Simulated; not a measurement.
# Relaxing random alloy of the tetragonal HfO2 with Si on Hf sites line, x = 0.1562 (96 atoms), part 2 of 4

Aim: bring random alloy of the tetragonal HfO2 with Si on Hf sites line, x = 0.1562 (96 atoms) to a nearby minimum of the energy and see what moves.

Kohn-Sham DFT, PBE, PAW (set soft_2), plane waves.

The cell: 27 Hf, 5 Si and 64 O. The host structure and its lattice constant were typed by rule, without a check against the phase diagram. No spin–orbit coupling is included.

So far. Step 2 (Single point at the start): The r.m.s. force component of 0.86 eV/Å sets the starting point.

## 3. Cell and atoms relaxed

The cell is relaxed with the atoms, since the starting lattice needn't suit this functional.

input.yaml

```yaml
crystal:
  lattice:
    - [10.04317, 0.0, 0.0]
    - [0.0, 10.04317, 0.0]
    - [0.0, 0.0, 10.34578]
  atoms:
    [... the 96 atom lines of step 2 ...]
kpoints:
  mp_grid: { grid: [2, 2, 2] }
hamiltonian:
  xc: pbe
scf:
  occupations: { method: fermi_dirac, width: 0.025 }
output:
  forces: true
relax:
  f_tol: 0.04
  max_steps: 150
  cell: {}
```

The run is started by

```sh
$ dft run input.yaml --threads 6 --pin off --max-ram 76800MiB --backend cuda --events-out ev --progress --plain --runs-dir out
```

Numbers of over 12 decimals in the logs are rounded to 6 here.

What it wrote:

```text
[...]
GPU FFT provider: cuFFT
GPU libraries: cuBLAS 13.8.2, cuFFT 12.4.0, cuSOLVER 12.3.4
Crystal: 96 atoms, lattice volume = 1043.530 Å³
Basis set: ecut = 420 eV, 20423 PW (Γ), exchange–correlation on 144×144×144 points (8 copies of the dense FFT grid, shifted against one another)
Bands: 664, of which v1, the nominal top of the filled ones, is band 553 counted from 1 (552 counted from 0)
Symmetry: 1 space group operations
[...]
k-points: 8
[...]
GPU buffer pool allocated for 373248 grid points (all kernels)
[...]
SCF iter   1: F=—  HF=-464106.333425 eV  |F-HF|=—  |Δ(HF+E_count)|=         —  Δρ=4.98e-3  dr2=3.25e-1  ethr=1.77e-3  ⟨swp⟩=5.6  Hψ=16131  notcnv=0  defer=549
[...]
SCF iter  10: F=-464106.289838 eV  HF=-464106.289838 eV  |F-HF|=1.61e-8  |Δ(HF+E_count)|=   1.26e-8  Δρ=2.36e-6  dr2=5.15e-8  ethr=9.04e-12  ⟨swp⟩=3.4  Hψ=20301  notcnv=0
SCF 1 converged in 10 iterations: F = -464106.289838 eV  dr2 = 5.15e-8
[...]
relax step   1: F+E_penalty+E_count = -464106.28983832 eV  Δ(F+E_penalty+E_count) = +0.000e0 eV  max|allowed force component| = 2.690e0 eV/Å  Δτ_max = 0.0000 Å  P = +2.266 GPa  Ω = 1043.530 Å³  (10 SCF iters, dr2 threshold 1.00e-7 eV, accepted)
[... from here on, the SCF cycles and remarks between the steps are left out ...]
relax step   2: F+E_penalty+E_count = -464112.43306945 eV  Δ(F+E_penalty+E_count) = -6.143e0 eV  max|allowed force component| = 1.856e0 eV/Å  Δτ_max = 0.1986 Å  P = -4.040 GPa  Ω = 1061.332 Å³  energy of the carried Pulay correction = -8.757e-2 eV  (8 SCF iters, dr2 threshold 9.60e-6 eV, accepted)
relax step   3: F+E_penalty+E_count = -464116.82426874 eV  Δ(F+E_penalty+E_count) = -4.391e0 eV  max|allowed force component| = 1.597e0 eV/Å  Δτ_max = 0.2000 Å  P = -2.828 GPa  Ω = 1060.160 Å³  energy of the carried Pulay correction = -8.184e-2 eV  (8 SCF iters, dr2 threshold 9.60e-6 eV, accepted)
relax step   4: F+E_penalty+E_count = -464120.24985409 eV  Δ(F+E_penalty+E_count) = -3.426e0 eV  max|allowed force component| = 1.159e0 eV/Å  Δτ_max = 0.2000 Å  P = -1.093 GPa  Ω = 1060.220 Å³  energy of the carried Pulay correction = -8.214e-2 eV  (8 SCF iters, dr2 threshold 9.60e-6 eV, accepted)
relax step   5: F+E_penalty+E_count = -464122.46182846 eV  Δ(F+E_penalty+E_count) = -2.212e0 eV  max|allowed force component| = 9.676e-1 eV/Å  Δτ_max = 0.1952 Å  P = +0.560 GPa  Ω = 1061.393 Å³  energy of the carried Pulay correction = -8.786e-2 eV  (8 SCF iters, dr2 threshold 9.60e-6 eV, accepted)
relax step   6: F+E_penalty+E_count = -464123.71518980 eV  Δ(F+E_penalty+E_count) = -1.253e0 eV  max|allowed force component| = 6.014e-1 eV/Å  Δτ_max = 0.2000 Å  P = +0.630 GPa  Ω = 1064.051 Å³  energy of the carried Pulay correction = -1.008e-1 eV  (8 SCF iters, dr2 threshold 9.60e-6 eV, accepted)
relax step   7: F+E_penalty+E_count = -464124.34999119 eV  Δ(F+E_penalty+E_count) = -6.348e-1 eV  max|allowed force component| = 6.646e-1 eV/Å  Δτ_max = 0.1916 Å  P = +0.104 GPa  Ω = 1068.145 Å³  energy of the carried Pulay correction = -1.207e-1 eV  (8 SCF iters, dr2 threshold 9.60e-6 eV, accepted)
relax step   8: F+E_penalty+E_count = -464124.81537499 eV  Δ(F+E_penalty+E_count) = -4.654e-1 eV  max|allowed force component| = 5.896e-1 eV/Å  Δτ_max = 0.2000 Å  P = +0.064 GPa  Ω = 1069.393 Å³  energy of the carried Pulay correction = -1.267e-1 eV  (7 SCF iters, dr2 threshold 9.60e-6 eV, accepted)
relax step   9: F+E_penalty+E_count = -464125.12868172 eV  Δ(F+E_penalty+E_count) = -3.133e-1 eV  max|allowed force component| = 2.549e-1 eV/Å  Δτ_max = 0.2000 Å  P = -0.001 GPa  Ω = 1071.498 Å³  energy of the carried Pulay correction = -1.369e-1 eV  (8 SCF iters, dr2 threshold 9.60e-6 eV, accepted)
relax step  10: F+E_penalty+E_count = -464125.23476922 eV  Δ(F+E_penalty+E_count) = -1.061e-1 eV  max|allowed force component| = 2.708e-1 eV/Å  Δτ_max = 0.2000 Å  P = +0.019 GPa  Ω = 1072.897 Å³  energy of the carried Pulay correction = -1.437e-1 eV  (8 SCF iters, dr2 threshold 4.06e-6 eV, accepted)
relax step  11: F+E_penalty+E_count = -464125.29433675 eV  Δ(F+E_penalty+E_count) = -5.957e-2 eV  max|allowed force component| = 8.079e-2 eV/Å  Δτ_max = 0.1418 Å  P = +0.005 GPa  Ω = 1072.100 Å³  energy of the carried Pulay correction = -1.398e-1 eV  (7 SCF iters, dr2 threshold 4.58e-6 eV, accepted)
relax step  12: F+E_penalty+E_count = -464125.29775770 eV  Δ(F+E_penalty+E_count) = -3.421e-3 eV  max|allowed force component| = 4.158e-2 eV/Å  Δτ_max = 0.0296 Å  P = +0.021 GPa  Ω = 1072.067 Å³  energy of the carried Pulay correction = -1.397e-1 eV  (7 SCF iters, dr2 threshold 4.08e-7 eV, accepted)
relax step  13: F+E_penalty+E_count = -464125.29945803 eV  Δ(F+E_penalty+E_count) = -1.700e-3 eV  max|allowed force component| = 1.139e-2 eV/Å  Δτ_max = 0.0210 Å  P = +0.009 GPa  Ω = 1071.980 Å³  energy of the carried Pulay correction = -1.392e-1 eV  (7 SCF iters, dr2 threshold 1.08e-7 eV, accepted)
relax step  14: F+E_penalty+E_count = -464125.48024943 eV  Δ(F+E_penalty+E_count) = -1.808e-1 eV  max|allowed force component| = 1.159e-2 eV/Å  Δτ_max = 0.0000 Å  P = +0.283 GPa  Ω = 1071.980 Å³  stress off target by 5.18e-1 GPa  SCF on the basis re-selected at this cell (its energy is not comparable with the rows above)  (8 SCF iters)
relax step  15: F+E_penalty+E_count = -464125.47085241 eV  Δ(F+E_penalty+E_count) = +9.397e-3 eV  max|allowed force component| = 4.645e-2 eV/Å  Δτ_max = 0.0833 Å  P = +0.105 GPa  Ω = 1075.561 Å³  energy of the carried Pulay correction = -1.736e-2 eV  (8 SCF iters, dr2 threshold 6.71e-7 eV, accepted)
relax step  16: F+E_penalty+E_count = -464125.45655676 eV  Δ(F+E_penalty+E_count) = +1.430e-2 eV  max|allowed force component| = 1.049e-1 eV/Å  Δτ_max = 0.0367 Å  P = -0.306 GPa  Ω = 1078.619 Å³  energy of the carried Pulay correction = -3.247e-2 eV  (8 SCF iters, dr2 threshold 1.35e-7 eV, accepted)
relax step  17: F+E_penalty+E_count = -464125.46198788 eV  Δ(F+E_penalty+E_count) = -5.431e-3 eV  max|allowed force component| = 6.328e-2 eV/Å  Δτ_max = 0.0346 Å  P = -0.029 GPa  Ω = 1078.656 Å³  energy of the carried Pulay correction = -3.264e-2 eV  (7 SCF iters, dr2 threshold 6.88e-7 eV, accepted)
relax step  18: F+E_penalty+E_count = -464125.46078741 eV  Δ(F+E_penalty+E_count) = +1.200e-3 eV  max|allowed force component| = 4.574e-2 eV/Å  Δτ_max = 0.1391 Å  P = -0.042 GPa  Ω = 1082.620 Å³  energy of the carried Pulay correction = -5.257e-2 eV  (9 SCF iters, dr2 threshold 2.50e-7 eV, accepted)
relax step  19: F+E_penalty+E_count = -464125.33813965 eV  Δ(F+E_penalty+E_count) = +1.226e-1 eV  max|allowed force component| = 4.697e-1 eV/Å  Δτ_max = 0.1961 Å  P = +0.057 GPa  Ω = 1088.412 Å³  energy of the carried Pulay correction = -8.239e-2 eV  (10 SCF iters, dr2 threshold 1.31e-7 eV, rejected (line search))
relax step  20: F+E_penalty+E_count = -464125.46180289 eV  Δ(F+E_penalty+E_count) = -1.015e-3 eV  max|allowed force component| = 6.159e-2 eV/Å  Δτ_max = 0.0751 Å  P = -0.009 GPa  Ω = 1083.945 Å³  energy of the carried Pulay correction = -5.932e-2 eV  (13 SCF iters, accepted)
relax step  21: F+E_penalty+E_count = -464125.45983735 eV  Δ(F+E_penalty+E_count) = +1.966e-3 eV  max|allowed force component| = 3.289e-2 eV/Å  Δτ_max = 0.0270 Å  P = -0.025 GPa  Ω = 1084.881 Å³  energy of the carried Pulay correction = -6.412e-2 eV  (8 SCF iters, dr2 threshold 2.37e-7 eV, accepted)
relax step  22: F+E_penalty+E_count = -464125.45986118 eV  Δ(F+E_penalty+E_count) = -2.383e-5 eV  max|allowed force component| = 2.982e-2 eV/Å  Δτ_max = 0.0087 Å  P = -0.005 GPa  Ω = 1085.080 Å³  energy of the carried Pulay correction = -6.514e-2 eV  (9 SCF iters, dr2 threshold 6.80e-9 eV, accepted)
relax step  23: F+E_penalty+E_count = -464125.53174685 eV  Δ(F+E_penalty+E_count) = -7.189e-2 eV  max|allowed force component| = 3.077e-2 eV/Å  Δτ_max = 0.0000 Å  P = +0.048 GPa  Ω = 1085.080 Å³  stress off target by 1.77e-1 GPa  SCF on the basis re-selected at this cell (its energy is not comparable with the rows above)  (6 SCF iters)
relax step  24: F+E_penalty+E_count = -464125.52765892 eV  Δ(F+E_penalty+E_count) = +4.088e-3 eV  max|allowed force component| = 2.549e-2 eV/Å  Δτ_max = 0.0168 Å  P = -0.042 GPa  Ω = 1086.140 Å³  energy of the carried Pulay correction = -5.071e-3 eV  (7 SCF iters, dr2 threshold 7.83e-8 eV, accepted)
relax step  25: F+E_penalty+E_count = -464125.52955155 eV  Δ(F+E_penalty+E_count) = -1.893e-3 eV  max|allowed force component| = 1.419e-2 eV/Å  Δτ_max = 0.0038 Å  P = +0.004 GPa  Ω = 1085.866 Å³  energy of the carried Pulay correction = -3.746e-3 eV  (7 SCF iters, dr2 threshold 2.09e-8 eV, accepted)
relax step  26: F+E_penalty+E_count = -464125.53256130 eV  Δ(F+E_penalty+E_count) = -3.010e-3 eV  max|allowed force component| = 1.412e-2 eV/Å  Δτ_max = 0.0000 Å  P = +0.005 GPa  Ω = 1085.866 Å³  stress off target by 1.46e-2 GPa  SCF on the basis re-selected at this cell (its energy is not comparable with the rows above)  (4 SCF iters)
[...]
SCF converged after 4 iterations
Free energy (F): -464125.532561 eV
[...]
Internal energy: -464125.532561 eV  (E = F + TS)
E sigma→0 (E₀):  -464125.532561 eV
Fermi energy:    15.308952 eV
[...]
--- Forces (eV/Å), atoms counted from 1 ---
  atom   1  Hf     0.00479864     0.00587032     0.00498122
  atom   2  Si    -0.00206664    -0.00114588     0.00321150
  atom   3  O     -0.00084062    -0.00095171    -0.00177639
  atom   4  O      0.00060198    -0.00540422    -0.00490264
  atom   5  O     -0.00337993    -0.00056346    -0.00301670
  atom   6  O      0.00087741    -0.00225989    -0.00236187
  atom   7  Hf     0.00888211     0.00208219     0.00430604
  atom   8  Hf    -0.00290656    -0.00449150    -0.00091749
  atom   9  O      0.00005263     0.00692380    -0.00169546
  atom  10  O     -0.00068243     0.00358446     0.00138302
  atom  11  O      0.00306250     0.00379109     0.00018750
  atom  12  O     -0.00050058    -0.00078054     0.00333720
  atom  13  Si     0.01156675     0.00846274     0.00160097
  atom  14  Hf     0.00479402     0.00181439     0.00135729
[...]
atom  95  O      0.00265577    -0.01411536    -0.00165335
  atom  96  O      0.00272774     0.00513955     0.01154747
  max |Σ_I F_I| component: 2.94e-5 eV/Å
--- Stress (GPa, compression-positive) ---
        0.011915      -0.003464       0.005389
       -0.003465       0.009440       0.004149
        0.005389       0.004150      -0.006406
  P = ⅓ Tr σ = 0.0050 GPa (0.050 kbar)
--- Band table (eV; the first three rows and the last of 8) ---
[...]
--- Relaxed structure (23 steps of the walk, 22 accepted, 3 SCFs on fresh bases) ---
  F+E_penalty+E_count = -464125.53256130 eV   max|allowed force component| = 1.412e-2 eV/Å   (the final SCF, on the basis selected at the relaxed cell)
  cell:  # Å, volume = 1085.8656 Å³
    - [10.077550, 0.033219, -0.00983488]
    - [0.033219, 10.101518, 0.186757]
    - [-0.010131, 0.192384, 10.670492]
  atoms:
    - { symbol: Hf, position: [0.249432, 0.365305, 0.112850] }
    - { symbol: Si, position: [0.226344, 0.125634, 0.384947] }
    - { symbol: O, position: [0.154917, 1.029422, 0.043514] }
    - { symbol: O, position: [0.134539, 0.024501, 0.299944] }
[...]
- { symbol: O, position: [0.657277, 0.792692, 0.681410] }
```

Elapsed: 94 s, on 1 × NVIDIA H100 80GB HBM3 with 6 threads of AMD EPYC 7R13 (Zen 3), shared host; peak memory 1.5 GiB.

That memory is the host's; the program planned up to 17.9 GiB on the GPU.

The program notes that the band table was not solved further than the SCF left it.

The steps of the relaxation (22 of 26):

```csv
step,energy less that of the first step (eV),largest force component (eV/Å),pressure (GPa),volume (Å³)
1,0.0000,2.6901,2.27,1043.53
2,-6.1432,1.8556,-4.04,1061.33
3,-10.5344,1.5968,-2.83,1060.16
5,-16.1720,0.9676,0.56,1061.39
6,-17.4254,0.6014,0.63,1064.05
7,-18.0602,0.6646,0.10,1068.14
8,-18.5255,0.5896,0.06,1069.39
9,-18.8388,0.2549,0.00,1071.50
11,-19.0045,0.0808,0.00,1072.10
12,-19.0079,0.0416,0.02,1072.07
13,-19.0096,0.0114,0.01,1071.98
14*,-19.1904,0.0116,0.28,1071.98
15,-19.1810,0.0464,0.10,1075.56
16,-19.1667,0.1049,-0.31,1078.62
18,-19.1709,0.0457,-0.04,1082.62
19,-19.0483,0.4697,0.06,1088.41
20,-19.1720,0.0616,-0.01,1083.95
21,-19.1700,0.0329,-0.03,1084.88
22,-19.1700,0.0298,-0.01,1085.08
24,-19.2378,0.0255,-0.04,1086.14
25,-19.2397,0.0142,0.00,1085.87
26*,-19.2427,0.0141,0.00,1085.87
```

Relaxation steps marked * repeat the geometry before them on a plane-wave basis chosen anew for their cell, so energy and pressure can jump there. Other such steps can lie between the rows shown. Relaxation step 19 was tried and not accepted.

```csv
cell as run,before,after,change
a (Å),10.043,10.078,+0.3 %
b (Å),10.043,10.103,+0.6 %
c (Å),10.346,10.672,+3.2 %
α (°),90.00,87.91,-2.3 %
β (°),90.00,90.11,+0.1 %
γ (°),90.00,89.62,-0.4 %
volume (Å³/atom),10.87,11.31,+4.1 %
```

The atoms that moved most (Å, as changes of fractional coordinates times the final cell):

```csv
atom,dx,dy,dz,length
O83,0.430,0.654,-0.396,0.877
O87,-0.125,0.787,0.229,0.829
Si91,0.405,0.500,0.311,0.714
O96,0.323,0.424,-0.461,0.704
O65,0.164,-0.598,-0.323,0.699
O42,-0.571,-0.348,0.174,0.691
O66,-0.456,-0.111,-0.438,0.641
O45,0.582,0.225,0.144,0.641
```

The relaxation changed the energy by -200 meV/atom, and atoms moved by 0.42 Å r.m.s., 0.88 Å at most.

## 4. Local order after relaxation

Bonds before and after, by the cutoffs listed below:

```csv
pair,bonds before,bonds after,mean before (Å),mean after (Å),spread before (Å),spread after (Å)
O-Hf,216,191,2.207,2.196,0.152,0.172
O-Si,20,23,2.053,1.749,0.028,0.086
```

Density 9.15 g/cm³, 11.31 Å³ an atom.

g(r), total and by pair (bins of 0.2 Å):

```csv
r (Å),total,O-O,O-Hf,O-Si,Hf-Hf,Hf-Si,Si-Si
1.60,0.37,0.00,0.00,5.30,0.00,0.00,0.00
1.80,0.29,0.00,0.00,4.21,0.00,0.00,0.00
2.00,1.63,0.00,4.21,0.73,0.00,0.00,0.00
2.20,1.46,0.00,3.88,0.00,0.00,0.00,0.00
2.40,0.76,0.42,1.54,0.00,0.00,0.00,0.00
2.60,1.58,3.17,0.37,0.38,0.00,0.00,0.00
2.80,1.29,2.50,0.25,1.20,0.00,0.00,0.00
3.00,0.75,1.25,0.37,0.62,0.00,0.34,0.00
3.20,0.56,0.94,0.15,0.52,0.11,1.22,3.43
3.40,0.84,0.97,0.11,0.23,2.62,4.92,0.00
3.60,0.91,0.51,0.40,0.73,5.33,2.25,0.00
3.80,1.08,0.64,1.12,1.02,2.90,2.23,2.42
4.00,1.16,0.76,1.67,1.44,0.74,1.23,0.00
4.20,1.28,1.00,1.66,2.45,0.27,0.55,1.99
4.40,1.31,1.10,1.84,1.61,0.13,0.17,1.80
4.60,0.88,0.83,1.23,0.71,0.05,0.00,0.00
4.80,0.73,0.78,0.81,0.53,0.31,0.55,0.00
5.00,0.89,1.08,0.68,0.65,0.95,1.28,0.00
5.20,1.06,1.33,0.84,0.84,0.92,0.96,0.00
5.40,0.99,1.16,0.87,1.25,0.57,0.66,0.00
5.60,0.95,1.10,0.96,0.99,0.19,0.50,2.15
5.80,0.89,0.95,0.94,0.68,0.66,0.67,0.00
6.00,0.90,1.03,0.63,0.87,1.35,0.97,2.84
6.20,1.12,0.99,1.02,0.91,2.16,2.17,2.77
6.40,1.18,1.02,1.08,1.12,2.40,1.95,0.00
6.60,1.11,0.96,1.24,1.26,1.17,1.19,0.81
6.80,0.83,0.83,0.91,0.90,0.56,0.56,0.00
7.00,0.90,0.90,0.93,1.02,0.68,0.65,0.71
```

Bonds by pair of elements; cutoffs follow the first minimum of g(r), held within bounds set by covalent radii, and pairs that aren't listed don't count as bonded:

```csv
pair A-B,cutoff (Å),bonds,mean length (Å),spread (Å),shortest (Å),B about A,A about B
O-Hf,2.82,191,2.20,0.172,1.94,2.98,7.07
O-Si,2.16,23,1.75,0.086,1.67,0.359,4.6
```

How many atoms have how many bonded neighbours:

```csv
element,mean,2,3,4,5,6,7,8
Hf,7.07,0,0,0,0,4,17,6
O,3.34,1,40,23,0,0,0,0
Si,4.6,0,0,3,1,1,0,0
```

Bond angles (no mean is given where the spread exceeds 20°):

```csv
angle,count,mean (°),spread (°)
O-Hf-O,585,-,-
Hf-O-Hf,209,111,10.8
Hf-O-Si,49,119,12.1
O-Si-O,43,-,-
Si-O-Si,1,129,0
```

Bond length by coordination (bonds to H left out):

```csv
element,coordination,atoms,mean bond length (Å)
Hf,6,4,2.10
Hf,7,17,2.19
Hf,8,6,2.26
O,2,1,1.94
O,3,40,2.08
O,4,23,2.23
Si,4,3,1.68
Si,5,1,1.79
Si,6,1,1.84
```

Counting bonds as in the table, 63 % of Hf atoms have 7, 62 % of O atoms have 3 and 60 % of Si atoms have 4 bonded neighbours.

(Part 2 of 4 ends here.)

[Logs are printed without paths, hosts, clocks, repeated set-up lines and the standing remarks that a program may print on its own settings, such as how far it seeks lower states.]

[Hosts, paths, dates, database ids (printed as entryN), source tags and the programs' standing remarks are cut or masked in the printed files.]
